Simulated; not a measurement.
# Electron–phonon scattering in SnPt3 (Pm-3m), part 2 of 6

How good a conductor is SnPt3 (Pm-3m) when only phonons scatter, and how much computing does the answer need?

DFT PBEsol, scalar-relativistic, plane waves, PAW.

So far. Step 2 (Relaxation): The largest force is now zero by symmetry and the largest stress component 0.026 GPa, small enough for phonons. The relaxed cell has a = 4.006 Å (conventional setting).

### 3. Phonons by linear response: q 2×2×2, k 4×4×4

Before any scattering is computed, the phonons show whether the structure is a minimum.

Input file input.yaml:

```yaml
crystal:
  lattice:
    - [4.0063054515, 0.0, 0.0]
    - [0.0, 4.0063054515, 0.0]
    - [0.0, 0.0, 4.0063054515]
  atoms:
    - { symbol: Sn, position: [0.0, 0.0, 0.0] }
    - { symbol: Pt, position: [0.0, 0.5, 0.5] }
    - { symbol: Pt, position: [0.5, 0.0, 0.5] }
    - { symbol: Pt, position: [0.5, 0.5, 0.0] }
kpoints:
  mp_grid: { grid: [4, 4, 4] }
hamiltonian:
  xc: pbesol
scf:
  occupations: { method: methfessel_paxton, width: 0.2 }
output:
  eigenvalues: true
phonons:
  method: dfpt
  qmesh: [2, 2, 2]
  temperatures: { t_max: 1000, t_step: 50 }
  qpath:
    path:
      - [[0.0, 0.0, 0.0], [0.0, 0.5, 0.0], [0.5, 0.5, 0.0], [0.0, 0.0, 0.0], [0.5, 0.5, 0.5], [0.0, 0.5, 0.0]]
      - [[0.5, 0.5, 0.5], [0.5, 0.5, 0.0]]
    npoints: 10
```

Started as:

```
$ dft run input.yaml --threads 4 --pin off --max-ram 10240MiB --backend cpu --events-out ev --progress --plain --runs-dir out
```

Numbers of over 12 decimals in the logs are rounded to 6 here.

The program printed:

```text
[...]
Crystal: 4 atoms, lattice volume = 64.303 Å³
Basis set: ecut = 420 eV, 1237 PW (Γ), exchange–correlation on 54×54×54 points (8 copies of the dense FFT grid, shifted against one another)
Bands: 41, of which v1, the nominal top of the filled ones, is band 34 counted from 1 (33 counted from 0)
Symmetry: 48 space group operations
k-points: 10 of 64
[...]
SCF iter   1: F=—  HF=-43102.852237 eV  |F-HF|=—  |Δ(HF+E_count)|=         —  Δρ=5.13e-3  dr2=9.32e-3  ethr=1.77e-3  ⟨swp⟩=6.4  Hψ=1524  notcnv=0
[...]
SCF iter   8: F=-43102.849824 eV  HF=-43102.849824 eV  |F-HF|=1.46e-11  |Δ(HF+E_count)|=  7.28e-12  S|Δr|=    0.00e0  Δρ=9.90e-8  dr2=5.58e-12  ethr=1.00e-12  ⟨swp⟩=9.4  Hψ=1999  notcnv=0
SCF 1 converged in 8 iterations: F = -43102.849824 eV  dr2 = 5.58e-12
[...]
SCF iter   1: F=—  HF=-43102.849815 eV  |F-HF|=—  |Δ(HF+E_count)|=         —  Δρ=6.64e-7  dr2=2.70e-10  ethr=1.26e-8  ⟨swp⟩=4.1  Hψ=2696  notcnv=0
eigensolver tolerance schedule: the retry pair's looser diagonalisation over-reported the residual by 31686.26 of it (diagonalisation noise at 0.15 of the residual, at the tolerance the schedule requests for it); recorded, not acted on — ethr = c·dr2/N_el stays at c = 1.0e-1
[...]
SCF iter   2: F=—  HF=-43102.849824 eV  |F-HF|=—  |Δ(HF+E_count)|=   8.68e-6  S|Δr|=    0.00e0  Δρ=3.51e-7  dr2=7.33e-11  ethr=1.00e-12  ⟨swp⟩=2.8  Hψ=869  notcnv=0
[...]
SCF iter   4: F=-43102.849824 eV  HF=-43102.849824 eV  |F-HF|=7.28e-12  |Δ(HF+E_count)|=  2.18e-11  S|Δr|=    0.00e0  Δρ=3.09e-8  dr2=4.75e-13  ethr=1.00e-12  ⟨swp⟩=3.9  Hψ=1016  notcnv=0
SCF 2 converged in 4 iterations: F = -43102.849824 eV  dr2 = 4.75e-13
[...]
phonons: the bands overlap, so this run is a metal and interpolates without the dipole-dipole term. If the crystal is really an insulator or semiconductor, its LO-TO splitting is missing
NSCF: frozen V_eff on 10 k-points
[...]
DFPT response loops at q = (0, 0, 0) (fractional): preconditioner auto → Kerker (q_TF=auto, 2.754 Å⁻¹) (partly filled bands, converged f_vac=0.000); β = 1.00, the filter's whole step (`scf.mixing.beta` (0.50) is not read by the response loops under this deck's `scf.mixing.preconditioner`; to damp them name `kerker` or `kerker_dos`, under which they read `scf.mixing.beta`, and type it under 1.00, their step now; both keys bind the ground state too); Broyden in place of MSR1
[...]
SCF converged after 8 iterations
Stability not checked: this state was not tested for a lower state beside it, because cold or Methfessel-Paxton smearing, or corrected tetrahedra, fill the levels in a way that the test cannot read (fill_not_monotonic; see scf.lower_state_search)
Free energy (F): -43102.849824 eV
[...]
Internal energy: -43102.844694 eV  (E = F + TS)
E sigma→0 (E₀):  -43102.848542 eV
Entropy (-TS):   -0.005130 eV (-1.282 meV/atom)
Fermi energy:    21.620916 eV
[...]
--- Band table (eV; the first three rows and the last of 10) ---
  k-point 0: bands = [... 30 lower, 20.2026, 20.2026, 21.0312, 21.5784, 21.5784, 21.5784, 24.3370, 27.6485, ... 3 higher]
  k-point 1: bands = [... 30 lower, 19.8309, 20.0750, 20.4649, 21.5801, 22.9247, 22.9247, 24.1853, 27.5078, ... 3 higher]
  k-point 2: bands = [... 30 lower, 18.9513, 19.0756, 20.3112, 21.5819, 23.2335, 25.3317, 25.3317, 26.7435, ... 3 higher]
  k-point 9: bands = [... 30 lower, 19.3461, 19.3461, 20.6359, 21.1221, 21.1221, 21.1221, 22.3370, 25.0488, ... 3 higher]
--- Phonons (Γ-DFPT): 3 representative perturbations + reference (Σ response iterations 9) ---
  ASR residual: 1.449e-4 → 0.000e0 eV/Å²; symmetrization residual: 2.823e-5 eV/Å²
  ASR residual per site (eV/Å²): 2.08e-5 1.45e-4 1.45e-4 1.45e-4
  Γ frequencies (cm⁻¹): 0.00 0.00 0.00 92.73 92.73 92.73 103.60 103.60 103.60 175.57 175.57 175.57
--- Phonons (arbitrary-q DFPT): 4 irreducible q on the 2×2×2 mesh ---
  q = [0.0000, 0.0000, 0.0000] (star 1, of the zone-centre solve; hermiticity 5.48e-6, symmetrization 3.54e-12): -0.00 -0.00 -0.00 92.73 92.73 92.73 103.60 103.60 103.60 175.57 175.57 175.57
  q = [0.0000, 0.0000, -0.5000] (star 3, 7 solved perturbations in 171 linear systems a pass and spin channel, the states on 27 of 64 k-point pairs; hermiticity 4.88e-6, symmetrization 9.21e-13): 66.69 66.69 73.78 73.78 88.93 117.86 120.98 138.51 138.51 148.06 148.06 164.88
[...]
sum rule: each row above includes the acoustic sum rule's correction from the zone centre's row sums; it moved no ω² by more than (0.45 cm⁻¹)²
  mesh force constants: q→R imaginary residual 1.18e-17; ASR residual 1.449e-4 → 0.000e0 eV/Å²; symmetrization residual 1.421e-14 eV/Å²
  interpolated dispersion: 62 rows × 12 modes
  density of states and harmonic sums: on the 16×16×16 q-mesh, interpolated from the force constants of a 2×2×2 supercell (no non-analytic term)
  largest difference from the sums on the solved wave vectors: F 8.24e-2 eV, S 1.15e-4 and C_V 3.23e-5 eV/K
  zero-point energy: 0.081547 eV/cell   skipped modes (ω ≤ 0): 3   left out of the sums: 6.10e-5 of the cell's modes: C_V's classical limit lies that fraction below 3 k_B per atom; for a crystal, a wire or a layer, F and S can be off by more, and a phonons.interpolated_qmesh denser along its periods is the remedy for the sampling
```

Wall time 40 s (4 threads of Arm Neoverse V2, shared host); peak memory 0.61 GiB.

Reading the cycles: dr2 is the Hartree energy of the density residual (eV), the measure of convergence; HF is the Harris–Foulkes estimate of the energy, which meets the free energy F at convergence.

This step gave:

| Quantity | Value |
| --- | --- |
| zero point energy | 0.08155 eV/cell |
| share of imaginary modes in the plain interpolation between solved wavevectors | 0 |
| highest frequency, solved or plainly interpolated | 182 cm⁻¹ |
| Debye temperature (second moment) | 218 K |

Solved on the 2×2×2 mesh alone; all other wavevectors are interpolated. The phonon branches at the labelled points (cm⁻¹):

| point | branch 1 | branch 2 | branch 3 | branch 4 | branch 9 | branch 10 | branch 11 | branch 12 |
| --- | --- | --- | --- | --- | --- | --- | --- | --- |
| Γ | 0 | 0 | 0 | 93 | 104 | 176 | 176 | 176 |
| halfway | 39 | 39 | 74 | 89 | 120 | 167 | 167 | 170 |
| X | 67 | 67 | 74 | 74 | 138 | 148 | 148 | 165 |
| halfway | 52 | 71 | 76 | 84 | 136 | 150 | 154 | 162 |
| M | 36 | 81 | 81 | 89 | 150 | 158 | 158 | 159 |
| halfway | 42 | 54 | 76 | 88 | 137 | 158 | 164 | 165 |
| Γ | 0 | 0 | 0 | 93 | 104 | 176 | 176 | 176 |
| halfway | 45 | 45 | 61 | 96 | 137 | 164 | 164 | 166 |
| R | 20 | 20 | 20 | 81 | 180 | 180 | 180 | 182 |
| halfway | 47 | 53 | 56 | 89 | 155 | 162 | 164 | 168 |
| X | 67 | 67 | 74 | 74 | 138 | 148 | 148 | 165 |
| jump to R | 20 | 20 | 20 | 81 | 180 | 180 | 180 | 182 |
| halfway | 29 | 50 | 50 | 91 | 169 | 169 | 170 | 172 |
| M | 36 | 81 | 81 | 89 | 150 | 158 | 158 | 159 |

Lowest modes at the softest wavevector of the mesh. The modes at q = (0.500, 0.500, 0.500) (shares of kinetic energy by element, %):

| mode | frequency (cm⁻¹) | Sn % | Pt % |
| --- | --- | --- | --- |
| 1 | 19.5 | 0 | 100 |
| 2 | 19.5 | 0 | 100 |
| 3 | 19.5 | 0 | 100 |
| 4 | 80.8 | 65 | 35 |
| 5 | 80.8 | 65 | 35 |
| 6 | 80.8 | 65 | 35 |

Displacements in mode 3 (19.5 cm⁻¹), the largest set to 1, in the home cell:
```
Sn1  0.00  0.00  0.00
Pt2  0.00 -0.01  1.00
Pt3  0.01  0.00  0.03
Pt4 -1.00 -0.03  0.00
```

Displacements in mode 4 (80.8 cm⁻¹), the largest set to 1, in the home cell:
```
Sn1 -0.02  0.59  1.00
Pt2  0.00  0.40  0.24
Pt3  0.40  0.00 -0.01
Pt4  0.24 -0.01  0.00
```

Among the solved wavevectors the lowest mode, translations apart, is 19.5 cm⁻¹, so these are real on this k mesh.

### 4. Electron–phonon run: q 2×2×2, k 4×4×4, scattering 8×8×8

The cheapest meshes give a first estimate and the cost of a run.

Changes to input.yaml since step 3:

```diff
@@ -27 +27,6 @@
     npoints: 10
+  electrical_resistivity:
+    mesh: [8, 8, 8]
+    temperatures: [20.0, 50.0, 77.0, 100.0, 150.0, 200.0, 300.0, 400.0, 600.0, 800.0]
+  superconductivity: { mesh: [8, 8, 8], eliashberg_equations: false }
+  electron_occupations: "off"
```

The program printed:

```text
[...]
Crystal: 4 atoms, lattice volume = 64.303 Å³
Basis set: ecut = 420 eV, 1237 PW (Γ), exchange–correlation on 54×54×54 points (8 copies of the dense FFT grid, shifted against one another)
Bands: 41, of which v1, the nominal top of the filled ones, is band 34 counted from 1 (33 counted from 0)
Symmetry: 48 space group operations
k-points: 10 of 64
[...]
SCF iter   1: F=—  HF=-43102.852237 eV  |F-HF|=—  |Δ(HF+E_count)|=         —  Δρ=5.13e-3  dr2=9.32e-3  ethr=1.77e-3  ⟨swp⟩=6.4  Hψ=1524  notcnv=0
[...]
SCF iter   8: F=-43102.849824 eV  HF=-43102.849824 eV  |F-HF|=1.46e-11  |Δ(HF+E_count)|=  7.28e-12  S|Δr|=    0.00e0  Δρ=9.90e-8  dr2=5.58e-12  ethr=1.00e-12  ⟨swp⟩=9.4  Hψ=1999  notcnv=0
SCF 1 converged in 8 iterations: F = -43102.849824 eV  dr2 = 5.58e-12
[...]
SCF iter   4: F=-43102.849824 eV  HF=-43102.849824 eV  |F-HF|=7.28e-12  |Δ(HF+E_count)|=  2.18e-11  S|Δr|=    0.00e0  Δρ=3.09e-8  dr2=4.75e-13  ethr=1.00e-12  ⟨swp⟩=3.9  Hψ=1016  notcnv=0
SCF 2 converged in 4 iterations: F = -43102.849824 eV  dr2 = 4.75e-13
[...]
SCF iter   1: F=—  HF=-43102.852237 eV  |F-HF|=—  |Δ(HF+E_count)|=         —  Δρ=5.13e-3  dr2=9.32e-3  ethr=1.77e-3  ⟨swp⟩=6.4  Hψ=1524  notcnv=0
[...]
SCF iter   8: F=-43102.849824 eV  HF=-43102.849824 eV  |F-HF|=7.28e-12  |Δ(HF+E_count)|=  1.46e-11  S|Δr|=    0.00e0  Δρ=9.91e-8  dr2=5.59e-12  ethr=1.00e-12  ⟨swp⟩=3.0  Hψ=994  notcnv=0
SCF 3 converged in 8 iterations: F = -43102.849824 eV  dr2 = 5.59e-12
[...]
SCF converged after 8 iterations
[...]
Free energy (F): -43102.849824 eV
[...]
Internal energy: -43102.844694 eV  (E = F + TS)
E sigma→0 (E₀):  -43102.848542 eV
Entropy (-TS):   -0.005130 eV (-1.282 meV/atom)
Fermi energy:    21.620916 eV
[...]
--- Band table (eV; the first three rows and the last of 10) ---
  k-point 0: bands = [... 30 lower, 20.2026, 20.2026, 21.0312, 21.5784, 21.5784, 21.5784, 24.3370, 27.6485, ... 3 higher]
  k-point 1: bands = [... 30 lower, 19.8309, 20.0750, 20.4649, 21.5801, 22.9247, 22.9247, 24.1853, 27.5078, ... 3 higher]
  k-point 2: bands = [... 30 lower, 18.9513, 19.0756, 20.3112, 21.5819, 23.2335, 25.3317, 25.3317, 26.7435, ... 3 higher]
  k-point 9: bands = [... 30 lower, 19.3461, 19.3461, 20.6359, 21.1221, 21.1221, 21.1221, 22.3370, 25.0488, ... 3 higher]
[...]
ASR residual: 8.563e-5 → 0.000e0 eV/Å²; symmetrization residual: 4.384e-7 eV/Å²
  ASR residual per site (eV/Å²): 8.56e-5 4.67e-5 4.67e-5 4.67e-5
[...]
--- Phonons (arbitrary-q DFPT): 4 irreducible q on the 2×2×2 mesh ---
[...]
interpolated dispersion: 62 rows × 12 modes
[...]
--- Electrical resistivity: potentials and phonons of a 2×2×2 supercell ---
  scattering by harmonic phonons alone, with no dipole-dipole term; scattering by other electrons, impurities, surfaces and spin disorder is left out, and so is spin–orbit coupling
  the resistivity is that of a variational response, whose dependence on the energy is improved iteratively
  at the Fermi level of each mesh (of a tensor a third of its trace):
           mesh   spin    states/(eV spin)  plasma energy (eV)         λ      λ_tr    ħω_log (meV)
          8×8×8                     0.5383              2.4978    0.2081    0.2335           7.688
          4×4×4                    36.8280              2.3296    1.0916   20.8749          12.418
  resistivity on the deck's mesh, µΩ·cm:
     T (K)       trace/3  mesh converged            xx            yy            zz    lowest order   relaxation time
     20.00     5.7143e-1              no     5.7143e-1     5.7142e-1     5.7142e-1       9.4590e-1         5.6643e-1
     50.00      4.4232e0              no      4.4233e0      4.4232e0      4.4232e0        5.4070e0          4.4445e0
     77.00      8.6101e0              no      8.6102e0      8.6101e0      8.6101e0        9.9508e0          8.7239e0
    100.00      1.2100e1              no      1.2100e1      1.2100e1      1.2100e1        1.3780e1          1.2290e1
    150.00      1.9441e1              no      1.9441e1      1.9441e1      1.9441e1        2.1994e1          1.9769e1
    200.00      2.6622e1              no      2.6622e1      2.6622e1      2.6621e1        3.0230e1          2.7060e1
    300.00      4.0826e1              no      4.0826e1      4.0826e1      4.0826e1        4.7316e1          4.1436e1
    400.00      5.5246e1              no      5.5246e1      5.5246e1      5.5246e1        6.5698e1          5.5967e1
    600.00      8.3973e1              no      8.3973e1      8.3973e1      8.3972e1        1.0472e2          8.4662e1
    800.00      1.1149e2              no      1.1149e2      1.1149e2      1.1149e2        1.4287e2          1.1191e2
  mean free path at 20 K (of a tensor a third of its trace): 816 nm by what each carries, 578 by the Fermi surface alone
  Hall coefficient in a weak field at 20 K (a third of the trace): -6.558e-10 m³/C (how far it moves between the two finest meshes is not known); by each state's relaxation time: -4.301e-10 m³/C; by a constant relaxation time: -8.126e-10 m³/C
[...]
the resistivity times a path that all electrons share, by the Fermi surface of the deck's mesh alone (a third of the trace): 3.302e-15 Ω·m²
  not converged in the mesh (λ; λ_tr; the resistivity at 20 K by 19.51 %; the resistivity at 50 K by 106.50 %; the resistivity at 77 K by 76.25 %; the resistivity at 100 K by 32.72 %; the resistivity at 150 K by 5.43 %; the resistivity at 200 K by 19.50 %; the resistivity at 300 K by 31.50 %; the resistivity at 400 K by 35.59 %; the resistivity at 600 K by 38.76 %; the resistivity at 800 K by 38.32 %): between neighb [...]
  vibrations of 8 cells: unjudged by the run; compare a larger repeat
  the changes of the potential over all sites missed a rigid shift's by 0.00 % (the site terms' by 0.05 %)
  between the force constants' wavevectors the phonons are obtained by Fourier interpolation alone: phonons.electron_occupations is off
--- Superconductivity: potentials and phonons of a 2×2×2 supercell ---
  pairing by harmonic phonons, in the closed forms alone; spin fluctuations are left out, and so is spin–orbit coupling
           mesh         λ    ħω_log (meV)  μ* declared at (meV)
          8×8×8    0.2081           7.688                9.921
          4×4×4    1.0916          12.418               14.835
  λ by the species' shares of the modes' patterns: Sn 0.0242, Pt 0.1839
  transition temperature on the deck's mesh (K), isotropic and anisotropic, restricted to the Fermi surface (FSR) and over the full bandwidth (FBW), and the last with the density of states resolved in a narrower window:
        μ*   McMillan   Allen–Dynes      iso. FSR      iso. FBW    aniso. FSR    aniso. FBW  narrow window
      0.08      0.002         0.002             -             -             -             -              -
      0.10      0.000         0.000             -             -             -             -              -
      0.12      0.000         0.000             -             -             -             -              -
      0.13      0.000         0.000             -             -             -             -              -
      0.14      0.000         0.000             -             -             -             -              -
      0.16      0.000         0.000             -             -             -             -              -
      0.20          -             -             -             -             -             -              -
  not judged without the Eliashberg equations: between neighbouring meshes, the two finest first, λ moves by 424.52 %
  vibrations of 8 cells: unjudged by the run; compare a larger repeat
[...]
```

Elapsed: 63 s, on 4 threads; peak memory 0.85 GiB.

This step gave:

| Property | Result |
| --- | --- |
| resistivity at 300 K | 40.83 μΩ cm |
| coupling constant λ | 0.2081 |
| density of states at the Fermi level | 0.5383 states/eV a spin and cell |
| log mean phonon energy ħω_log | 7.688 meV |
| transport coupling constant λ_tr | 0.2335, 0.2335, 0.2335 (xx, yy, zz) |
| Drude plasma energy | 2.498, 2.498, 2.498 eV (xx, yy, zz) |
| resistivity times mean free path | 33.02, 33.02, 33.02 × 10⁻¹⁶ Ω m² (xx, yy, zz) |
| second-moment phonon energy ħω₂ | 9.921 meV |

The Eliashberg function α²F has structure finer than the step of the table below, so its rows give means over 1 meV, whole bins alone (the curve runs from 0.088 to 22.5 meV). Peaks (meV: height): α²F 5.0: 0.095, 8.9: 0.0539, 12.1: 0.171, 20.4: 0.0763; α²F tr 5.0: 0.122, 8.9: 0.066, 11.7: 0.187, 20.5: 0.0802.

The Eliashberg function α²F by phonon energy; means over each step:

| phonon energy (meV) | α²F | α²F tr |
| --- | --- | --- |
| 1 | 5.3e-5 | 2.7e-5 |
| 2 | 7.9e-4 | 4.9e-4 |
| 3 | 0.0148 | 0.0196 |
| 4 | 0.0452 | 0.0576 |
| 5 | 0.0866 | 0.109 |
| 6 | 0.0619 | 0.0629 |
| 7 | 0.0298 | 0.0258 |
| 8 | 0.0347 | 0.0335 |
| 9 | 0.0457 | 0.0556 |
| 10 | 0.0205 | 0.0229 |
| 11 | 0.0991 | 0.116 |
| 12 | 0.150 | 0.164 |
| 13 | 0.118 | 0.0994 |
| 14 | 0.0631 | 0.0640 |
| 15 | 0.0405 | 0.0468 |
| 16 | 0.0221 | 0.0299 |
| 17 | 0.00870 | 0.0115 |
| 18 | 0.00605 | 0.00700 |
| 19 | 0.0113 | 0.0112 |
| 20 | 0.0357 | 0.0397 |
| 21 | 0.0363 | 0.0407 |

By its own test the run is not converged in the mesh. λ = 0.208 and 40.8 μΩ cm at 300 K. The run's own test puts 32 % between its two finest meshes on the component of the resistivity at 300 K that moves most, so it is not converged. By the run's own test λ moves by 425 % between its two finest scattering meshes.

(Part 2 of 6 ends here.)

[Logs are printed without paths, hosts, clocks, repeated set-up lines and the standing remarks that a program may print on its own settings, such as how far it seeks lower states.]

[Hosts, paths, dates, database ids (printed as entryN), source tags and the programs' standing remarks are cut or masked in the printed files.]
